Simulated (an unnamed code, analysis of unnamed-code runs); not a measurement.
# An added hole started on Br in BiSBr (Pnma)

Aim: the energy barrier that a trapped hole meets when it moves from one Br atom to another one nearby in BiSBr (Pnma). The model is a cell of 72 host atoms.

Method: plane-wave PAW DFT, PBEsol+U; relaxation of all atoms of a supercell at fixed charge in a uniform background; PAW set soft_1, in the unnamed code.

### Step 1. The starting structure

The cell holds 72 atoms: 24 Bi, 24 S and 24 Br. Its edges and angles: a = 16.225 Å, b = 12.071 Å, c = 9.864 Å, α = 90.0°, β = 90.0°, γ = 90.0°. It derives from BiSBr (space group Pnma). Nearest the centre at fractional (0.366, 0.417, 0.250): Br21 at 2.15 Å, Br23 at 2.15 Å, Bi4 at 2.45 Å, Bi16 at 2.45 Å, S5 at 2.92 Å, S17 at 2.92 Å, S18 at 3.01 Å, Bi13 at 3.92 Å.

Hubbard terms: Br p 8.0 eV. They were chosen, not fitted, to curb self-interaction in the shells named, the trial site's among them. The two sites are Br21 and Br23. The cell's shortest repeat is 9.9 Å.

### Step 2. The cell without the carrier

The neutral cell is relaxed first, from small random displacements, so that bond lengths and moments with the carrier can be set beside those of a relaxed cell without it.

Input file neutral.relax/input.yaml:

```yaml
crystal:
  lattice:
    - [16.22484509, 0.0, 0.0]
    - [0.0, 12.07091527, 0.0]
    - [0.0, 0.0, 9.86439231]
  atoms:
    - { symbol: Bi, position: [0.431197, 0.083333, 0.867659] }
    - { symbol: Bi, position: [0.068803, 0.25, 0.132341] }
    - { symbol: Bi, position: [0.181197, 0.083333, 0.632341] }
    - { symbol: Bi, position: [0.318803, 0.25, 0.367659] }
    - { symbol: S, position: [0.415207, 0.25, 0.050974] }
    - { symbol: S, position: [0.334793, 0.083333, 0.550974] }
    - { symbol: S, position: [0.165207, 0.25, 0.449026] }
    - { symbol: S, position: [0.084793, 0.083333, 0.949026] }
    - { symbol: Br, position: [0.491415, 0.083333, 0.322777] }
    - { symbol: Br, position: [0.258585, 0.25, 0.822777] }
    - { symbol: Br, position: [0.241415, 0.083333, 0.177223] }
    - { symbol: Br, position: [0.008585, 0.25, 0.677223] }
    - { symbol: Bi, position: [0.431197, 0.416667, 0.867659] }
    - { symbol: Bi, position: [0.068803, 0.583333, 0.132341] }
    - { symbol: Bi, position: [0.181197, 0.416667, 0.632341] }
    - { symbol: Bi, position: [0.318803, 0.583333, 0.367659] }
    - { symbol: S, position: [0.415207, 0.583333, 0.050974] }
    - { symbol: S, position: [0.334793, 0.416667, 0.550974] }
    - { symbol: S, position: [0.165207, 0.583333, 0.449026] }
    - { symbol: S, position: [0.084793, 0.416667, 0.949026] }
    - { symbol: Br, position: [0.491415, 0.416667, 0.322777] }
    - { symbol: Br, position: [0.258585, 0.583333, 0.822777] }
    - { symbol: Br, position: [0.241415, 0.416667, 0.177223] }
    - { symbol: Br, position: [0.008585, 0.583333, 0.677223] }
    - { symbol: Bi, position: [0.431197, 0.75, 0.867659] }
    - { symbol: Bi, position: [0.068803, 0.916667, 0.132341] }
    - { symbol: Bi, position: [0.181197, 0.75, 0.632341] }
    - { symbol: Bi, position: [0.318803, 0.916667, 0.367659] }
    - { symbol: S, position: [0.415207, 0.916667, 0.050974] }
    - { symbol: S, position: [0.334793, 0.75, 0.550974] }
    - { symbol: S, position: [0.165207, 0.916667, 0.449026] }
    - { symbol: S, position: [0.084793, 0.75, 0.949026] }
    - { symbol: Br, position: [0.491415, 0.75, 0.322777] }
    - { symbol: Br, position: [0.258585, 0.916667, 0.822777] }
    - { symbol: Br, position: [0.241415, 0.75, 0.177223] }
    - { symbol: Br, position: [0.008585, 0.916667, 0.677223] }
    - { symbol: Bi, position: [0.931197, 0.083333, 0.867659] }
    - { symbol: Bi, position: [0.568803, 0.25, 0.132341] }
    - { symbol: Bi, position: [0.681197, 0.083333, 0.632341] }
    - { symbol: Bi, position: [0.818803, 0.25, 0.367659] }
    - { symbol: S, position: [0.915207, 0.25, 0.050974] }
    - { symbol: S, position: [0.834793, 0.083333, 0.550974] }
    - { symbol: S, position: [0.665207, 0.25, 0.449026] }
    - { symbol: S, position: [0.584793, 0.083333, 0.949026] }
    - { symbol: Br, position: [0.991415, 0.083333, 0.322777] }
    - { symbol: Br, position: [0.758585, 0.25, 0.822777] }
    - { symbol: Br, position: [0.741415, 0.083333, 0.177223] }
    - { symbol: Br, position: [0.508585, 0.25, 0.677223] }
    - { symbol: Bi, position: [0.931197, 0.416667, 0.867659] }
    - { symbol: Bi, position: [0.568803, 0.583333, 0.132341] }
    - { symbol: Bi, position: [0.681197, 0.416667, 0.632341] }
    - { symbol: Bi, position: [0.818803, 0.583333, 0.367659] }
    - { symbol: S, position: [0.915207, 0.583333, 0.050974] }
    - { symbol: S, position: [0.834793, 0.416667, 0.550974] }
    - { symbol: S, position: [0.665207, 0.583333, 0.449026] }
    - { symbol: S, position: [0.584793, 0.416667, 0.949026] }
    - { symbol: Br, position: [0.991415, 0.416667, 0.322777] }
    - { symbol: Br, position: [0.758585, 0.583333, 0.822777] }
    - { symbol: Br, position: [0.741415, 0.416667, 0.177223] }
    - { symbol: Br, position: [0.508585, 0.583333, 0.677223] }
    - { symbol: Bi, position: [0.931197, 0.75, 0.867659] }
    - { symbol: Bi, position: [0.568803, 0.916667, 0.132341] }
    - { symbol: Bi, position: [0.681197, 0.75, 0.632341] }
    - { symbol: Bi, position: [0.818803, 0.916667, 0.367659] }
    - { symbol: S, position: [0.915207, 0.916667, 0.050974] }
    - { symbol: S, position: [0.834793, 0.75, 0.550974] }
    - { symbol: S, position: [0.665207, 0.916667, 0.449026] }
    - { symbol: S, position: [0.584793, 0.75, 0.949026] }
    - { symbol: Br, position: [0.991415, 0.75, 0.322777] }
    - { symbol: Br, position: [0.758585, 0.916667, 0.822777] }
    - { symbol: Br, position: [0.741415, 0.75, 0.177223] }
    - { symbol: Br, position: [0.508585, 0.916667, 0.677223] }
basis:
  ecutwfc: 420
  xc_grid: 2
hamiltonian:
  xc: pbesol
  hubbard:
    sites: [{ species: Br, l: p, u_eff: 8.0 }]
    projectors: ortho-atomic
  pseudopotentials: { kind: paw, paw: { folder: soft_1 }, xc_functional: pbe }
kpoints:
  mp_grid: { grid: [1, 1, 1] }
scf:
  occupations: { method: fermi_dirac, width: 0.01 }
  max_iter: 120
  lower_state_search: "off"
output:
  forces: true
relax:
  f_tol: 0.02
  max_steps: 70
  random_displacement: { amplitude: 0.04, seed: 2953 }
checkpoint:
  write: "../neutral.relax.run"
  compress: false
  write_wavefunctions: true
  write_every: 100000
```

Run with:

```bash
dft run input.yaml --threads 8 --pin off --max-ram 17899MiB --backend cpu --events-out ev --progress --plain --runs-dir out
```

Numbers of over 12 decimals in the logs are rounded to 6 here.

Log:

```text
[... repeated set-up lines and file paths are left out, and long positions are rounded to six places ...]
Engine: dft, aarch64-unknown-linux-gnu
Pseudopotentials: kind: paw
Pseudopotential: Bi, paw, valence charge 15, recommended cutoff 420 eV (normal), soft_1/Bi.paw
Pseudopotential: S, paw, valence charge 6, recommended cutoff 420 eV (normal), soft_1/S.paw
Pseudopotential: Br, paw, valence charge 7, recommended cutoff 420 eV (normal), soft_1/Br.paw
Functional definition: PBEsol
  exchange = pbesol_x
  correlation = pbesol_c
Crystal: 72 atoms, lattice volume = 1931.929 Å³
Basis set: ecut = 420 eV, 37839 PW (Γ), exchange–correlation on 240×162×144 points (8 copies of the dense FFT grid, shifted against one another)
Bands: 408, of which v1, the nominal top of the filled ones, is band 336 counted from 1 (335 counted from 0)
Symmetry: 1 space group operations
k-points: 1
Non-local potential: Bi, projectors of the file, l = 0: 2, l = 1: 2, l = 2: 2, l = 3: 1
Non-local potential: S, projectors of the file, l = 0: 2, l = 1: 2, l = 2: 1
Non-local potential: Br, projectors of the file, l = 0: 2, l = 1: 2, l = 2: 2
PAW form: soft (Blöchl's): semilocal exchange-correlation on the pseudo side does not see the compensation charge
PAW frozen core: Bi, regenerated for the run's functional, and the local potential with it (the file was generated under x = pbe(κ = 0.804, μ = 0.219515), c = pbe(β = 0.066725))
PAW frozen core: S, regenerated for the run's functional, and the local potential with it (the file was generated under x = pbe(κ = 0.804, μ = 0.219515), c = pbe(β = 0.066725))
[...]
[... 2 atoms left out ...]
  atom  16  Bi     0.00172495    -0.00033038     0.00143860
  atom  17  S      0.00043702     0.00005048    -0.00422919
  atom  18  S     -0.00085734    -0.00028416    -0.00444973
  [... 2 atoms left out ...]
  atom  21  Br     0.00119003     0.00020377    -0.00247870
  [... 1 atom left out ...]
  atom  23  Br     0.00196623     0.00018891     0.00282129
  [... 14 atoms left out ...]
  atom  38  Bi     0.00227049    -0.00049745    -0.00188840
  [... 11 atoms left out ...]
  atom  50  Bi     0.00254487     0.00055764    -0.00155266
  [... 22 atoms left out ...]
  max |Σ_I F_I| component: 1.60e-5 eV/Å
--- Band table (eV) ---
  k-point 0: bands = ["-16.6451", "-16.6451", "-16.6450", "-16.6449", [... 400 left out ...] "10.8760", "11.0053", "11.2149", "11.2149"]
Occupation matrices written to <dir>
--- Relaxed structure (5 steps of the walk, 5 accepted, 0 SCFs on fresh bases) ---
  F+E_penalty+E_count = -380781.46413725 eV   max|allowed force component| = 5.650e-3 eV/Å
  atoms:
    - { symbol: Bi, position: [0.422144, 0.083502, 0.887590] }
    - { symbol: Bi, position: [0.078025, 0.250156, 0.112421] }
    [... 1 atom left out ...]
    - { symbol: Bi, position: [0.327954, 0.250161, 0.387520] }
    - { symbol: S, position: [0.419370, 0.250161, 0.062864] }
    [... 7 atoms left out ...]
    - { symbol: Bi, position: [0.422136, 0.416826, 0.887603] }
    [... 2 atoms left out ...]
    - { symbol: Bi, position: [0.327970, 0.583490, 0.387515] }
    - { symbol: S, position: [0.419352, 0.583503, 0.062830] }
    - { symbol: S, position: [0.330766, 0.416829, 0.562775] }
    [... 2 atoms left out ...]
    - { symbol: Br, position: [0.496277, 0.416815, 0.324007] }
    [... 1 atom left out ...]
    - { symbol: Br, position: [0.246211, 0.416813, 0.176235] }
    [... 14 atoms left out ...]
    - { symbol: Bi, position: [0.578028, 0.250162, 0.112745] }
    [... 11 atoms left out ...]
    - { symbol: Bi, position: [0.578003, 0.583483, 0.112768] }
    [... 22 atoms left out ...]
[key lines of the parts left out:]
SCF converged after 7 iterations
Free energy (F): -380781.464137 eV
Fermi energy:    6.563299 eV
```

Run time: 59 s. Hardware: 8 threads of Arm Neoverse V2, shared host; peak memory 2.5 GiB; 7.1 min of CPU time.

The largest displacement from an ideal site is 0.247 Å.

(Continued in part 2 of 2.)

[Logs are printed without paths, hosts, clocks, repeated set-up lines and the standing remarks that a program may print on its own settings, such as how far it seeks lower states.]

[Hosts, paths, dates, database ids (printed as entryN), source tags and the programs' standing remarks are cut or masked in the printed files.]
